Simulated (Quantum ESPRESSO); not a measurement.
# Band extrema and thermoelectric coefficients of KScS2 (invented, CuAu-ordered zincblende type), part 4 of 7

Aim: where do the bands of KScS2 (invented, CuAu-ordered zincblende type) have their extrema, how heavy are electrons and holes, and what Seebeck coefficient follows?

Quantum ESPRESSO 7.5; DFT PBE, scalar-relativistic, plane waves, GBRV ultrasoft pseudopotentials.

So far, gap on the ground-state mesh (eV): step 2 (a first look on a coarse mesh) 1.75; step 3 (relaxing the structure) 2.63. The relaxed cell has a = 4.134, c = 7.229 Å (conventional setting).

### Step 5. Bands over the whole zone

Transport needs the bands over the whole zone. They are solved at fixed density on 14×14×8 points, with empty bands.

The input, nscf.in:

```
 &control
  verbosity = 'high'
    calculation='nscf',
    prefix='x',
    outdir='./tmp',
    pseudo_dir='./pseudo',
 /
 &system
  nbnd = 26
    ibrav=0,
    nat=4,
    ntyp=3,
    ecutwfc=40.0,
    ecutrho=240.0,
    occupations='fixed',
 /
 &electrons
  diago_full_acc = .true.
  diago_thr_init = 1.0d-9
    conv_thr=1.0d-12,
    mixing_beta=0.7,
    electron_maxstep=100,
 /
ATOMIC_SPECIES
 K      39.0983  K.upf
 Sc     44.9559  Sc.upf
 S      32.0600  S.upf
CELL_PARAMETERS angstrom
     4.133675339    0.000000000    0.000000000
     0.000000000    4.133675339    0.000000000
     0.000000000    0.000000000    7.229080863
ATOMIC_POSITIONS crystal
 K      0.000000000   0.000000000   0.000000000
 Sc     0.500000000   0.500000000   0.500000000
 S      0.000000000   0.500000000   0.313991545
 S      0.500000000   0.000000000   0.686008455
K_POINTS automatic
 14 14 8 0 0 0
```

Run with:

```console
$ OMP_NUM_THREADS=1 mpirun -n 4 pw.x -nk 4 -in nscf.in > nscf.out
```

Log:

```text
[banner, memory and clock lines left out]
Program PWSCF v.7.5

     Atomic positions and unit cell read from directory:
     ./tmp/x.save/

     Message from routine setup:
     using ibrav=0 with symmetry is DISCOURAGED, use correct ibrav instead

     G-vector sticks info

     bravais-lattice index     =            0
     lattice parameter (alat)  =       7.8115  a.u.
     unit-cell volume          =     833.5898 (a.u.)^3
     number of atoms/cell      =            4
     number of atomic types    =            3
     number of electrons       =        32.00
     number of Kohn-Sham states=           26
     kinetic-energy cutoff     =      40.0000  Ry
     charge density cutoff     =     240.0000  Ry
     Exchange-correlation=  SLA  PW   PBX  PBC
                           (   1   4   3   4   0   0   0)

     celldm(1)=   7.811514  celldm(2)=   0.000000  celldm(3)=   0.000000
     celldm(4)=   0.000000  celldm(5)=   0.000000  celldm(6)=   0.000000

     crystal axes: (cart. coord. in units of alat)
               a(1) = (   1.000000   0.000000   0.000000 )
               a(2) = (   0.000000   1.000000   0.000000 )
               a(3) = (   0.000000   0.000000   1.748826 )

     reciprocal axes: (cart. coord. in units 2 pi/alat)
               b(1) = (  1.000000  0.000000  0.000000 )
               b(2) = (  0.000000  1.000000  0.000000 )
               b(3) = (  0.000000  0.000000  0.571812 )

     PseudoPot. # 1 for K  read from file:
     ./pseudo/K.upf
     Pseudo is Ultrasoft + core correction, Zval =  9.0
     Using radial grid of  841 points,  6 beta functions with:
                l(1) =   0
                l(2) =   0
                l(3) =   1
                l(4) =   1
                l(5) =   2
                l(6) =   2
     Q(r) pseudized with  6 coefficients,  rinner =    1.500   1.500   1.500
                                                       1.500   1.500

     PseudoPot. # 2 for Sc read from file:
     ./pseudo/Sc.upf
     Pseudo is Ultrasoft + core correction, Zval = 11.0
     Using radial grid of  849 points,  6 beta functions with:
                l(1) =   0
                l(2) =   0
                l(3) =   1
                l(4) =   1
                l(5) =   2
                l(6) =   2
     Q(r) pseudized with  6 coefficients,  rinner =    1.200   1.200   1.200
                                                       1.200   1.200

     PseudoPot. # 3 for S  read from file:
     ./pseudo/S.upf
     Pseudo is Ultrasoft + core correction, Zval =  6.0
     Using radial grid of  907 points,  6 beta functions with:
                l(1) =   0
                l(2) =   0
                l(3) =   1
                l(4) =   1
                l(5) =   2
                l(6) =   2
     Q(r) pseudized with  8 coefficients,  rinner =    1.300   1.300   1.300
                                                       1.300   1.300

     atomic species   valence    mass     pseudopotential
     K                 9.00    39.09830     K ( 1.00)
     Sc               11.00    44.95590     Sc( 1.00)
     S                 6.00    32.06000     S ( 1.00)

      8 Sym. Ops. (no inversion) found

   Cartesian axes

     site n.     atom                  positions (alat units)
         1        K      tau(   1) = (   0.0000000   0.0000000   0.0000000  )
         2        Sc     tau(   2) = (   0.5000000   0.5000000   0.8744132  )
         3        S      tau(   3) = (   0.0000000   0.5000000   0.5491167  )
         4        S      tau(   4) = (   0.5000000   0.0000000   1.1997097  )

   Crystallographic axes

     site n.     atom                  positions (cryst. coord.)
         1        K      tau(   1) = (  0.0000000  0.0000000  0.0000000  )
         2        Sc     tau(   2) = (  0.5000000  0.5000000  0.5000000  )
         3        S      tau(   3) = (  0.0000000  0.5000000  0.3139915  )
         4        S      tau(   4) = (  0.5000000  0.0000000  0.6860085  )

     number of k points=   180
                       cart. coord. in units 2pi/alat
        k(    1) = (   0.0000000   0.0000000   0.0000000), wk =   0.0012755
        k(    2) = (   0.0000000   0.0000000   0.0714765), wk =   0.0025510
        k(    3) = (   0.0000000   0.0000000   0.1429530), wk =   0.0025510
        k(    4) = (   0.0000000   0.0000000   0.2144295), wk =   0.0025510
        k(    5) = (   0.0000000   0.0000000  -0.2859060), wk =   0.0012755
        k(    6) = (   0.0000000   0.0714286   0.0000000), wk =   0.0051020
        [...]

                       cryst. coord.
        k(    1) = (   0.0000000   0.0000000   0.0000000), wk =   0.0012755
        k(    2) = (   0.0000000   0.0000000   0.1250000), wk =   0.0025510
        k(    3) = (   0.0000000   0.0000000   0.2500000), wk =   0.0025510
        k(    4) = (   0.0000000   0.0000000   0.3750000), wk =   0.0025510
        k(    5) = (   0.0000000   0.0000000  -0.5000000), wk =   0.0012755
        k(    6) = (   0.0000000   0.0714286   0.0000000), wk =   0.0051020
        [...]

     Dense  grid:    52347 G-vectors     FFT dimensions: (  40,  40,  72)

     Smooth grid:    28527 G-vectors     FFT dimensions: (  32,  32,  60)

     Dynamical RAM for                 wfc:       1.41 MB

     Dynamical RAM for     wfc (w. buffer):       1.41 MB

     Dynamical RAM for           str. fact:       2.40 MB

     Dynamical RAM for           local pot:       0.00 MB

     Dynamical RAM for          nlocal pot:       3.91 MB

     Dynamical RAM for                qrad:       3.73 MB

     Dynamical RAM for          rho,v,vnew:       5.03 MB

     Dynamical RAM for           G-vectors:       3.21 MB

     Dynamical RAM for          h,s,v(r/c):       0.12 MB

     Dynamical RAM for          <psi|beta>:       0.03 MB

     Dynamical RAM for                 psi:       2.83 MB

     Dynamical RAM for                hpsi:       2.83 MB

     Dynamical RAM for                spsi:       2.83 MB

     Dynamical RAM for      wfcinit/wfcrot:       2.84 MB

     Dynamical RAM for           addusdens:      38.14 MB

     Check: negative core charge=   -0.000002

     The potential is recalculated from file :
     ./tmp/x.save/charge-density

     Starting wfcs are   29 randomized atomic wfcs

     Band Structure Calculation
     Davidson diagonalization with overlap

     Computing kpt #:     1  of    45 on this pool

     Computing kpt #:     2  of    45 on this pool
     c_bands:  1 eigenvalues not converged

     Computing kpt #:     3  of    45 on this pool
     c_bands:  1 eigenvalues not converged

     Computing kpt #:     4  of    45 on this pool

     Computing kpt #:     5  of    45 on this pool

     Computing kpt #:     6  of    45 on this pool
     c_bands:  1 eigenvalues not converged

     Computing kpt #:     7  of    45 on this pool
     c_bands:  1 eigenvalues not converged

     Computing kpt #:     8  of    45 on this pool

     Computing kpt #:     9  of    45 on this pool

     Computing kpt #:    10  of    45 on this pool

     Computing kpt #:    11  of    45 on this pool

     Computing kpt #:    12  of    45 on this pool
     c_bands:  1 eigenvalues not converged

     Computing kpt #:    13  of    45 on this pool

     Computing kpt #:    14  of    45 on this pool

     Computing kpt #:    15  of    45 on this pool

     Computing kpt #:    16  of    45 on this pool

[...]
c_bands:  1 eigenvalues not converged

[...]
Computing kpt #:    38  of    45 on this pool

     Computing kpt #:    39  of    45 on this pool

     Computing kpt #:    40  of    45 on this pool

     Computing kpt #:    41  of    45 on this pool

     Computing kpt #:    42  of    45 on this pool

     Computing kpt #:    43  of    45 on this pool
     c_bands:  1 eigenvalues not converged

     Computing kpt #:    44  of    45 on this pool

     Computing kpt #:    45  of    45 on this pool

     ethr =  1.00E-09,  avg # of iterations = 70.6

     End of band structure calculation

          k = 0.0000 0.0000 0.0000 (  3579 PWs)   bands (ev):

   -45.6232 -26.0678 -24.3217 -24.2069 -24.2069  -9.6379  -9.5695  -9.5695
    -7.9347  -7.3150   0.8916   1.5410   1.5410   1.6503   2.8471   2.8471
     6.0820   6.2309   6.2364   6.7532   7.9773   7.9773   8.9111   9.0164
    11.2896  11.8182

          k = 0.0000 0.0000 0.0715 (  3571 PWs)   bands (ev):

   -45.6232 -26.0678 -24.3217 -24.2069 -24.2069  -9.6415  -9.5694  -9.5694
    -7.9121  -7.3348   0.9142   1.5420   1.5420   1.6132   2.8444   2.8444
     6.0522   6.2311   6.2787   6.8562   7.9896   7.9896   8.6606   9.2861
    11.0519  11.7522

          k = 0.0000 0.0000 0.1430 (  3532 PWs)   bands (ev):

   -45.6232 -26.0678 -24.3216 -24.2068 -24.2068  -9.6499  -9.5690  -9.5690
    -7.8502  -7.3899   0.9800   1.5133   1.5447   1.5447   2.8378   2.8378
     6.0022   6.2317   6.3796   7.1106   8.0199   8.0199   8.4087   9.5853
    10.5538  11.5005

          k = 0.0000 0.0000 0.2144 (  3540 PWs)   bands (ev):

   -45.6232 -26.0678 -24.3216 -24.2068 -24.2068  -9.6588  -9.5691  -9.5691
    -7.7681  -7.4655   1.0826   1.3776   1.5473   1.5473   2.8312   2.8312
     5.9699   6.2322   6.4767   7.4211   8.0510   8.0510   8.2050   9.8160
    10.1017  11.2570

     [... levels at further points cut ...]
          k =-0.5000-0.5000-0.2859 (  3536 PWs)   bands (ev):

   -45.6211 -26.0521 -24.3125 -24.2354 -24.2354  -9.7341  -9.7341  -9.4872
    -7.3353  -7.3353   0.7157   1.2394   1.4046   2.2080   2.2080   2.3936
     5.4805   5.4805   6.2693   6.2920   7.0770   8.9665   9.2748   9.2748
    11.5858  11.5858

     highest occupied, lowest unoccupied level (ev):     2.8471    5.4805

     XML data file, pseudopotentials, collected wavefunctions
```

The job ended after 65 s (4 MPI ranks of Arm Neoverse V2, shared host; peak memory 0.09 GiB; 4.3 min of CPU time).

This step gave:

```yaml
gap_on_the_band_mesh: 2.633 eV
```

(Continued in part 5 of 7.)

[Launcher and loader lines and one remark on files are left out of these logs.]

[Logs are printed without paths, hosts, clocks, repeated set-up lines and the standing remarks that a program may print on its own settings, such as how far it seeks lower states.]

[Hosts, paths, dates, database ids (printed as entryN), source tags and the programs' standing remarks are cut or masked in the printed files.]
